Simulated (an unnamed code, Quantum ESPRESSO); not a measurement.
# Li(110), 5 layers, one monolayer of Cl on hollow sites: vacuum level and surface dipole, part 4 of 6

Wanted: work functions and the surface dipole of Li(110), 5 layers, one monolayer of Cl on hollow sites at several levels, with their cost.

Quantum ESPRESSO 7.5; plane-wave DFT, PBE, GBRV ultrasoft pseudopotentials; geometry and cross-check by the unnamed code with PAW datasets.

So far. Step 8 (Ground state: open boundaries by the effective …): The upper level is 6.124 eV against 6.120 eV from the periodic run.

**9. Ground state: PBE, SSSP efficiency**

The geometry stays; functional or pseudopotentials change.

Level of this step: plane-wave DFT, PBE, SSSP efficiency pseudopotentials (Quantum ESPRESSO 7.5).

File sssp-pbe.in:

```
&control
  prefix = 'sssp-pbe'
  outdir = './out'
  pseudo_dir = './pseudo'
  calculation = 'scf'
  tprnfor = .true.
/
&system
  ibrav = 0
  nat = 6
  ntyp = 2
  ecutwfc = 45
  ecutrho = 360
  occupations = 'smearing'
  smearing = 'mv'
  degauss = 0.02
  assume_isolated = 'esm'
  esm_bc = 'bc1'
/
&electrons
  conv_thr = 1e-07
  mixing_beta = 0.4
  electron_maxstep = 120
  mixing_mode = 'local-TF'
/
ATOMIC_SPECIES
  Li  6.9400  li_pbe_v1.4.uspp.F.UPF
  Cl  35.4500  cl_pbe_v1.4.uspp.F.UPF
CELL_PARAMETERS angstrom
  2.46780266630000 -1.74500000000000 0.00000000000000
  2.46780266630000 1.74500000000000 0.00000000000000
  0.00000000000000 0.00000000000000 28.87121066540000
ATOMIC_POSITIONS crystal
  Li  0.000000000000 0.000000000000 -0.177563067025
  Li  0.500000000000 0.500000000000 -0.092086822325
  Li  0.000000000000 0.000000000000 -0.006610577725
  Li  0.455570598614 0.455570598614 0.071384298695
  Li  0.026980371016 0.026980371016 0.145178034444
  Cl  0.410373611458 0.410373611458 0.177563067025
K_POINTS automatic
  8 8 1 0 0 0
```

Run with:

```sh
$ OMP_NUM_THREADS=1 mpirun -n 2 pw.x -nk 2 -in sssp-pbe.in > sssp-pbe.out
```

What it wrote:

```text
[banner, memory and clock lines left out]
Program PWSCF v.7.5 starts
[citation notice left out]

[...]
Message from routine setup:
[...]
bravais-lattice index     =            0
     lattice parameter (alat)  =       5.7116  a.u.
     unit-cell volume          =    1678.0212 (a.u.)^3
     number of atoms/cell      =            6
     number of atomic types    =            2
     number of electrons       =        22.00
     number of Kohn-Sham states=           15
     kinetic-energy cutoff     =      45.0000  Ry
     charge density cutoff     =     360.0000  Ry
     scf convergence threshold =      1.0E-07
     mixing beta               =       0.4000
     number of iterations used =            8  local-TF  mixing
     Exchange-correlation=  SLA  PW   PBX  PBC
                           (   1   4   3   4   0   0   0)

     Effective Screening Medium Method
     Boundary Conditions: Vacuum-Slab-Vacuum
     total charge in unit cell        =   0.0000
     grid points for fit at edges     =        4

[...]
PseudoPot. # 1 for Li read from file:
     ./pseudo/li_pbe_v1.4.uspp.F.UPF
     Pseudo is Ultrasoft, Zval =  3.0
     Generated by new atomic code, or converted to UPF format
     Using radial grid of  751 points,  5 beta functions with:
                l(1) =   0
                l(2) =   0
                l(3) =   0
                l(4) =   1
                l(5) =   1
     Q(r) pseudized with 10 coefficients,  rinner =    1.150   1.150   1.150

     PseudoPot. # 2 for Cl read from file:
     ./pseudo/cl_pbe_v1.4.uspp.F.UPF
     Pseudo is Ultrasoft + core correction, Zval =  7.0
     Generated by new atomic code, or converted to UPF format
     Using radial grid of  909 points,  6 beta functions with:
                l(1) =   0
                l(2) =   0
                l(3) =   1
                l(4) =   1
                l(5) =   2
                l(6) =   2
     Q(r) pseudized with  8 coefficients,  rinner =    1.300   1.300   1.300
                                                       1.300   1.300

     atomic species   valence    mass     pseudopotential
     Li                3.00     6.94000     Li( 1.00)
     Cl                7.00    35.45000     Cl( 1.00)

      2 Sym. Ops. (no inversion) found

[...]
number of k points=    21  Marzari-Vanderbilt smearing, width (Ry)=  0.0200
[...]
Dense  grid:   193515 G-vectors     FFT dimensions: (  36,  36, 360)

     Smooth grid:    68361 G-vectors     FFT dimensions: (  25,  25, 240)

     Initial potential from superposition of free atoms

     starting charge      19.7463, renormalised to      22.0000

     negative rho (up, down):  1.658E-02 0.000E+00
     Starting wfcs are   29 randomized atomic wfcs

     Self-consistent Calculation

     iteration #  1     ecut=    45.00 Ry     beta= 0.40
     Davidson diagonalization with overlap
     c_bands:  5 eigenvalues not converged
     c_bands:  3 eigenvalues not converged
     c_bands:  4 eigenvalues not converged
     c_bands:  5 eigenvalues not converged
     c_bands:  5 eigenvalues not converged
     c_bands:  3 eigenvalues not converged
     ethr =  1.00E-02,  avg # of iterations = 26.3

     negative rho (up, down):  2.299E-01 0.000E+00

     total energy              =    -117.69624201 Ry
     estimated scf accuracy    <     531.79811574 Ry

     iteration #  2     ecut=    45.00 Ry     beta= 0.40
[...]
negative rho (up, down):  3.642E-01 0.000E+00

[...]
total energy              =    -104.14636247 Ry
     estimated scf accuracy    <     445.26487008 Ry

     iteration #  3     ecut=    45.00 Ry     beta= 0.40
[...]
negative rho (up, down):  4.447E-01 0.000E+00

[...]
total energy              =     -85.79964112 Ry
     estimated scf accuracy    <     281.67704589 Ry

     iteration #  4     ecut=    45.00 Ry     beta= 0.40
[...]
c_bands:  2 eigenvalues not converged
     c_bands:  5 eigenvalues not converged
     c_bands:  4 eigenvalues not converged
     c_bands:  5 eigenvalues not converged
     c_bands:  4 eigenvalues not converged
     c_bands:  4 eigenvalues not converged
     c_bands:  5 eigenvalues not converged
     c_bands:  2 eigenvalues not converged
     c_bands:  2 eigenvalues not converged
     c_bands:  3 eigenvalues not converged
[...]
negative rho (up, down):  3.157E-01 0.000E+00

[...]
total energy              =    -104.08080348 Ry
     estimated scf accuracy    <      27.80663286 Ry

     iteration #  5     ecut=    45.00 Ry     beta= 0.40
[...]
c_bands:  1 eigenvalues not converged
[...]
negative rho (up, down):  1.976E-01 0.000E+00

[...]
total energy              =    -104.65740557 Ry
     estimated scf accuracy    <      10.38125411 Ry

     iteration #  6     ecut=    45.00 Ry     beta= 0.40
[...]
c_bands:  1 eigenvalues not converged
     c_bands:  2 eigenvalues not converged
[...]
negative rho (up, down):  1.654E-01 0.000E+00

[...]
total energy              =    -104.19185100 Ry
     estimated scf accuracy    <       4.42386455 Ry

[...]
iteration # 57     ecut=    45.00 Ry     beta= 0.40
[...]
c_bands:  1 eigenvalues not converged
[...]
negative rho (up, down):  1.448E-02 0.000E+00

[...]
total energy              =    -105.78355009 Ry
     estimated scf accuracy    <       0.00000099 Ry

     iteration # 58     ecut=    45.00 Ry     beta= 0.40
[...]
negative rho (up, down):  1.449E-02 0.000E+00

[...]
total energy              =    -105.78355306 Ry
     estimated scf accuracy    <       0.00000018 Ry

     iteration # 59     ecut=    45.00 Ry     beta= 0.40
[...]
c_bands:  1 eigenvalues not converged
[...]
negative rho (up, down):  1.448E-02 0.000E+00

[...]
total energy              =    -105.78355075 Ry
     estimated scf accuracy    <       0.00000082 Ry

     iteration # 60     ecut=    45.00 Ry     beta= 0.40
[...]
negative rho (up, down):  1.448E-02 0.000E+00

[...]
End of self-consistent calculation

          k = 0.0000 0.0000 0.0000 (  8431 PWs)   bands (ev):

   -51.7429 -51.3373 -51.3034 -51.2021 -49.5892 -20.1643  -9.0284  -7.9965
    -7.3486  -6.2396  -6.2264  -5.1375  -4.8956  -3.8969  -1.7578

          k = 0.0765 0.1083 0.0000 (  8489 PWs)   bands (ev):

   -51.7417 -51.3360 -51.3022 -51.2010 -49.5872 -20.0633  -8.9019  -7.7857
    -7.1527  -6.7016  -6.0263  -5.4568  -4.6607  -3.6542  -1.4946

[...]
the Fermi energy is    -4.6783 ev

!    total energy              =    -105.78354878 Ry
     estimated scf accuracy    <       0.00000004 Ry
     smearing contrib. (-TS)   =      -0.00097942 Ry
     internal energy E=F+TS    =    -105.78256936 Ry

     The total energy is F=E-TS. E is the sum of the following terms:
     one-electron contribution =    1531.11894427 Ry
     hartree contribution      =    -773.43442638 Ry
     xc contribution           =     -26.53421918 Ry
     ewald contribution        =    -836.93286807 Ry

     convergence has been achieved in  60 iterations

     negative rho (up, down):  1.448E-02 0.000E+00

     Forces acting on atoms (cartesian axes, Ry/au):

     atom    1 type  1   force =    -0.00000565   -0.00000000    0.00379214
     atom    2 type  1   force =     0.00005160   -0.00000000   -0.00221642
     atom    3 type  1   force =    -0.00005818   -0.00000000   -0.00156058
     atom    4 type  1   force =    -0.00009249    0.00000000    0.00020565
     atom    5 type  1   force =     0.00033061    0.00000000    0.00033883
     atom    6 type  2   force =    -0.00022589   -0.00000000   -0.00051867

     Total force =     0.004725     Total SCF correction =     0.000329

[...]
```

Read from the output:

* free energy: -1439.2585 eV
* Fermi energy: -4.678 eV
* vacuum line at the lower end of the cell, over the Fermi level: 3.242 eV
* vacuum line at the upper end of the cell, over the Fermi level: 6.115 eV

The potential energy, planar mean oscillates, so the rows of the table below give means over windows of 2.4 Å about each position, cut where the curve ends. Its maxima inside the range that stand out by 2 % of the span (Å: eV): -3.9: 1.85, -1.4: 1.90, 1.0: 1.55, 3.2: 0.632. Its minima: -5.2: -2.74, -2.6: -2.44, -0.2: -2.39, 2.2: -2.41, 5.1: -15.6.

Electrostatic potential energy of an electron; zero at the Fermi level. The potential energy, planar mean by z; means over each step:

z (Å), potential energy, planar mean (eV) and a bar from the least value:
```
   -13.24        3.2 ###################
   -10.84        3.2 ###################
    -8.44        3.2 ##################
    -6.04        0.3 #######
    -3.64       -0.1 ######
    -1.24       -0.1 ######
     1.16       -0.5 ####
     3.56       -1.5 
     5.96       -1.5 
     8.36        6.1 ##############################
    10.76        6.1 ##############################
    13.16        6.1 ##############################
```

The upper face goes from 6.124 eV (PBE, GBRV) to 6.115 eV, a change of -0.009 eV; the files are those of the first run, so only the cutoffs change.

**10. Ground state: PBEsol, GBRV ultrasoft**

Level of this step: plane-wave DFT, PBEsol, GBRV ultrasoft pseudopotentials (Quantum ESPRESSO 7.5).

gbrv-pbesol.in is the input of step 9 with these lines changed:

```diff
@@ -1,3 +1,3 @@
 &control
-  prefix = 'sssp-pbe'
+  prefix = 'gbrv-pbesol'
   outdir = './out'
@@ -11,4 +11,4 @@
   ntyp = 2
-  ecutwfc = 45
-  ecutrho = 360
+  ecutwfc = 40
+  ecutrho = 200
   occupations = 'smearing'
@@ -26,4 +26,4 @@
 ATOMIC_SPECIES
-  Li  6.9400  li_pbe_v1.4.uspp.F.UPF
-  Cl  35.4500  cl_pbe_v1.4.uspp.F.UPF
+  Li  6.9400  li_pbesol_v1.4.uspp.F.UPF
+  Cl  35.4500  cl_pbesol_v1.4.uspp.F.UPF
 CELL_PARAMETERS angstrom
```

Run with:

```sh
$ OMP_NUM_THREADS=1 mpirun -n 2 pw.x -nk 2 -in gbrv-pbesol.in > gbrv-pbesol.out
```

What it wrote:

```text
[banner, memory and clock lines left out]
Program PWSCF v.7.5 starts
[citation notice left out]

[...]
Message from routine setup:
[...]
bravais-lattice index     =            0
     lattice parameter (alat)  =       5.7116  a.u.
     unit-cell volume          =    1678.0212 (a.u.)^3
     number of atoms/cell      =            6
     number of atomic types    =            2
     number of electrons       =        22.00
     number of Kohn-Sham states=           15
     kinetic-energy cutoff     =      40.0000  Ry
     charge density cutoff     =     200.0000  Ry
     scf convergence threshold =      1.0E-07
     mixing beta               =       0.4000
     number of iterations used =            8  local-TF  mixing
     Exchange-correlation= SLA  PW   PSX  PSC
                           (   1   4  10   8   0   0   0)

     Effective Screening Medium Method
     Boundary Conditions: Vacuum-Slab-Vacuum
     total charge in unit cell        =   0.0000
     grid points for fit at edges     =        4

[...]
PseudoPot. # 1 for Li read from file:
     ./pseudo/li_pbesol_v1.4.uspp.F.UPF
     Pseudo is Ultrasoft, Zval =  3.0
     Generated by new atomic code, or converted to UPF format
     Using radial grid of  751 points,  5 beta functions with:
                l(1) =   0
                l(2) =   0
                l(3) =   0
                l(4) =   1
                l(5) =   1
     Q(r) pseudized with 10 coefficients,  rinner =    1.150   1.150   1.150

     PseudoPot. # 2 for Cl read from file:
     ./pseudo/cl_pbesol_v1.4.uspp.F.UPF
     Pseudo is Ultrasoft + core correction, Zval =  7.0
     Generated by new atomic code, or converted to UPF format
     Using radial grid of  909 points,  6 beta functions with:
                l(1) =   0
                l(2) =   0
                l(3) =   1
                l(4) =   1
                l(5) =   2
                l(6) =   2
     Q(r) pseudized with  8 coefficients,  rinner =    1.300   1.300   1.300
                                                       1.300   1.300

     atomic species   valence    mass     pseudopotential
     Li                3.00     6.94000     Li( 1.00)
     Cl                7.00    35.45000     Cl( 1.00)

      2 Sym. Ops. (no inversion) found

[...]
number of k points=    21  Marzari-Vanderbilt smearing, width (Ry)=  0.0200
[...]
Dense  grid:    80083 G-vectors     FFT dimensions: (  25,  25, 250)

     Smooth grid:    57473 G-vectors     FFT dimensions: (  24,  24, 225)

     Initial potential from superposition of free atoms

     starting charge      19.7460, renormalised to      22.0000

     negative rho (up, down):  1.687E-02 0.000E+00
     Starting wfcs are   29 randomized atomic wfcs

     Self-consistent Calculation

     iteration #  1     ecut=    40.00 Ry     beta= 0.40
     Davidson diagonalization with overlap
     c_bands:  1 eigenvalues not converged
     c_bands:  5 eigenvalues not converged
     c_bands:  4 eigenvalues not converged
     c_bands:  5 eigenvalues not converged
     c_bands:  4 eigenvalues not converged
     c_bands:  5 eigenvalues not converged
     c_bands:  5 eigenvalues not converged
     ethr =  1.00E-02,  avg # of iterations = 23.7

     negative rho (up, down):  2.443E-01 0.000E+00

     total energy              =    -113.57370895 Ry
     estimated scf accuracy    <     533.86747481 Ry

     iteration #  2     ecut=    40.00 Ry     beta= 0.40
[...]
negative rho (up, down):  3.705E-01 0.000E+00

[...]
total energy              =    -101.95467275 Ry
     estimated scf accuracy    <     371.90572581 Ry

     iteration #  3     ecut=    40.00 Ry     beta= 0.40
[...]
c_bands:  1 eigenvalues not converged
[...]
negative rho (up, down):  4.272E-01 0.000E+00

[...]
total energy              =     -82.70843437 Ry
     estimated scf accuracy    <     248.95385600 Ry

     iteration #  4     ecut=    40.00 Ry     beta= 0.40
[...]
c_bands:  4 eigenvalues not converged
     c_bands:  4 eigenvalues not converged
     c_bands:  4 eigenvalues not converged
     c_bands:  5 eigenvalues not converged
     c_bands:  3 eigenvalues not converged
     c_bands:  5 eigenvalues not converged
     c_bands:  1 eigenvalues not converged
     c_bands:  5 eigenvalues not converged
     c_bands:  3 eigenvalues not converged
     c_bands:  5 eigenvalues not converged
[...]
negative rho (up, down):  2.859E-01 0.000E+00

[...]
total energy              =    -104.13311310 Ry
     estimated scf accuracy    <      19.74915702 Ry

     iteration #  5     ecut=    40.00 Ry     beta= 0.40
[...]
negative rho (up, down):  1.520E-01 0.000E+00

[...]
total energy              =    -102.93879326 Ry
     estimated scf accuracy    <       7.65449420 Ry

     iteration #  6     ecut=    40.00 Ry     beta= 0.40
[...]
c_bands:  4 eigenvalues not converged
     c_bands:  3 eigenvalues not converged
     c_bands:  5 eigenvalues not converged
[...]
negative rho (up, down):  1.431E-01 0.000E+00

[...]
total energy              =    -107.57866308 Ry
     estimated scf accuracy    <      92.87449699 Ry

[...]
iteration # 77     ecut=    40.00 Ry     beta= 0.40
[...]
c_bands:  1 eigenvalues not converged
[...]
negative rho (up, down):  1.472E-02 0.000E+00

[...]
total energy              =    -105.19082293 Ry
     estimated scf accuracy    <       0.00000496 Ry

     iteration # 78     ecut=    40.00 Ry     beta= 0.40
[...]
negative rho (up, down):  1.474E-02 0.000E+00

[...]
total energy              =    -105.19082607 Ry
     estimated scf accuracy    <       0.00000013 Ry

     iteration # 79     ecut=    40.00 Ry     beta= 0.40
[...]
negative rho (up, down):  1.474E-02 0.000E+00

[...]
total energy              =    -105.19082421 Ry
     estimated scf accuracy    <       0.00000061 Ry

     iteration # 80     ecut=    40.00 Ry     beta= 0.40
[...]
negative rho (up, down):  1.474E-02 0.000E+00

[...]
End of self-consistent calculation

          k = 0.0000 0.0000 0.0000 (  7183 PWs)   bands (ev):

   -51.2215 -50.7818 -50.7561 -50.6558 -49.0140 -20.1816  -9.0812  -8.0034
    -7.3554  -6.2551  -6.2449  -5.1632  -4.9157  -3.9283  -1.7053

          k = 0.0765 0.1083 0.0000 (  7203 PWs)   bands (ev):

   -51.2202 -50.7805 -50.7548 -50.6547 -49.0118 -20.0795  -8.9555  -7.7926
    -7.1601  -6.7410  -6.0319  -5.4870  -4.6807  -3.6854  -1.4462

[...]
the Fermi energy is    -4.6890 ev

!    total energy              =    -105.19082656 Ry
     estimated scf accuracy    <       0.00000001 Ry
     smearing contrib. (-TS)   =      -0.00100281 Ry
     internal energy E=F+TS    =    -105.18982375 Ry

     The total energy is F=E-TS. E is the sum of the following terms:
     one-electron contribution =    1531.23749851 Ry
     hartree contribution      =    -773.56437460 Ry
     xc contribution           =     -25.93007958 Ry
     ewald contribution        =    -836.93286807 Ry

     convergence has been achieved in  80 iterations

     negative rho (up, down):  1.474E-02 0.000E+00

     Forces acting on atoms (cartesian axes, Ry/au):

     atom    1 type  1   force =    -0.00000957    0.00000000    0.00372190
     atom    2 type  1   force =     0.00004502   -0.00000000   -0.00209859
     atom    3 type  1   force =    -0.00006006   -0.00000000   -0.00165436
     atom    4 type  1   force =    -0.00008174    0.00000000    0.00143187
     atom    5 type  1   force =     0.00034756    0.00000000    0.00120130
     atom    6 type  2   force =    -0.00024120    0.00000000   -0.00242053

     Total force =     0.005526     Total SCF correction =     0.000288

[...]
```

This step gave:

* free energy: -1431.1941 eV
* Fermi energy: -4.689 eV
* vacuum line at the lower end of the cell, over the Fermi level: 3.264 eV
* vacuum line at the upper end of the cell, over the Fermi level: 6.114 eV

The potential energy, planar mean oscillates, so the rows of the table below give means over windows of 2.31 Å about each position, cut where the curve ends. Its maxima inside the range that stand out by 2 % of the span (Å: eV): -3.9: 1.85, -1.4: 1.90, 0.9: 1.54, 3.2: 0.713. Its minima: -5.2: -2.86, -2.7: -2.52, -0.2: -2.45, 2.1: -2.45, 5.1: -15.8.

Electrostatic potential energy of an electron; zero at the Fermi level. The potential energy, planar mean by z; means over each step:

| z (Å) | potential energy, planar mean (eV) |
| --- | --- |
| -13.29 | 3.26 |
| -10.97 | 3.26 |
| -8.66 | 3.22 |
| -6.35 | 1.02 |
| -4.04 | -0.107 |
| -1.73 | -0.0396 |
| 0.58 | -0.393 |
| 2.89 | -0.806 |
| 5.20 | -5.02 |
| 7.51 | 6.02 |
| 9.82 | 6.11 |
| 12.13 | 6.11 |

The upper face goes from 6.124 eV (PBE, GBRV) to 6.114 eV, a change of -0.010 eV.

(Continued in part 5 of 6.)

[Logs are printed without paths, hosts, clocks, repeated set-up lines and the standing remarks that a program may print on its own settings, such as how far it seeks lower states.]

[Hosts, paths, dates, database ids (printed as entryN), source tags and the programs' standing remarks are cut or masked in the printed files.]

[Maps of the electrostatic potential energy from the unnamed code leave out the sawtooth potential of an applied field or a dipole correction, so their vacuum need not be flat; planar profiles and work functions include it.]
